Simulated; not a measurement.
### V2CF2 MXene monolayer in a perpendicular field

The cell holds 5 atoms: 2 F, 2 V and 1 C. Its edges and angles: a = 2.962 Å, b = 2.962 Å, c = 22.616 Å, α = 90.0°, β = 90.0°, γ = 120.0°. Vacuum lies along c.

```xyz
5
Lattice="2.9621 0.0000 0.0000 -1.4811 2.5653 0.0000 0.0000 0.0000 22.6162" Properties=species:S:1:pos:R:3
F     0.0000    1.7102    9.0000
V     1.4811    0.8551   10.2861
C     0.0000    0.0000   11.3081
V     0.0000    1.7102   12.3301
F     1.4811    0.8551   13.6162
```

| Quantity | Value |
| --- | --- |
| method | plane-wave DFT, PBE-D3(BJ), built-in PAW (and 1 further level or step) |
| program | unnamed code |
| settings of one run | cutoff 420 eV, 18×18×1 k-mesh, smearing width 0.02585 eV, 1 layers, stack V2CF2 MXene monolayer |
| cost | 4 runs, 96 s in all on 2 threads of AMD EPYC 9R14 (Zen 4), shared host (the runs of this entry) |
| notes | The program’s warnings: xc potential rough in thin density. The first relaxation ran with spin and lost its moment, and the later runs have none; other magnetic states were not tried. The MXene’s terminations sit over the metal atoms of its far layer; the site over carbon or nitrogen, which some compounds prefer, was not run. |
| gap without field | none |
| work function, upper face | 5.30 eV |
| equivalent conductor thickness, atoms held | 4.98 Å |

The induced dipole equals that of a perfect conductor 4.98 Å thick, while the outer atoms lie 4.62 Å apart. There is no gap over 0.03 eV, with or without the field.

[Logs are printed without paths, hosts, clocks, repeated set-up lines and the standing remarks that a program may print on its own settings, such as how far it seeks lower states.]

[Hosts, paths, dates, database ids (printed as entryN), source tags and the programs' standing remarks are cut or masked in the printed files.]

[Maps of the electrostatic potential energy from the program leave out the sawtooth potential of an applied field or a dipole correction, so their vacuum need not be flat; planar profiles and work functions include it.]
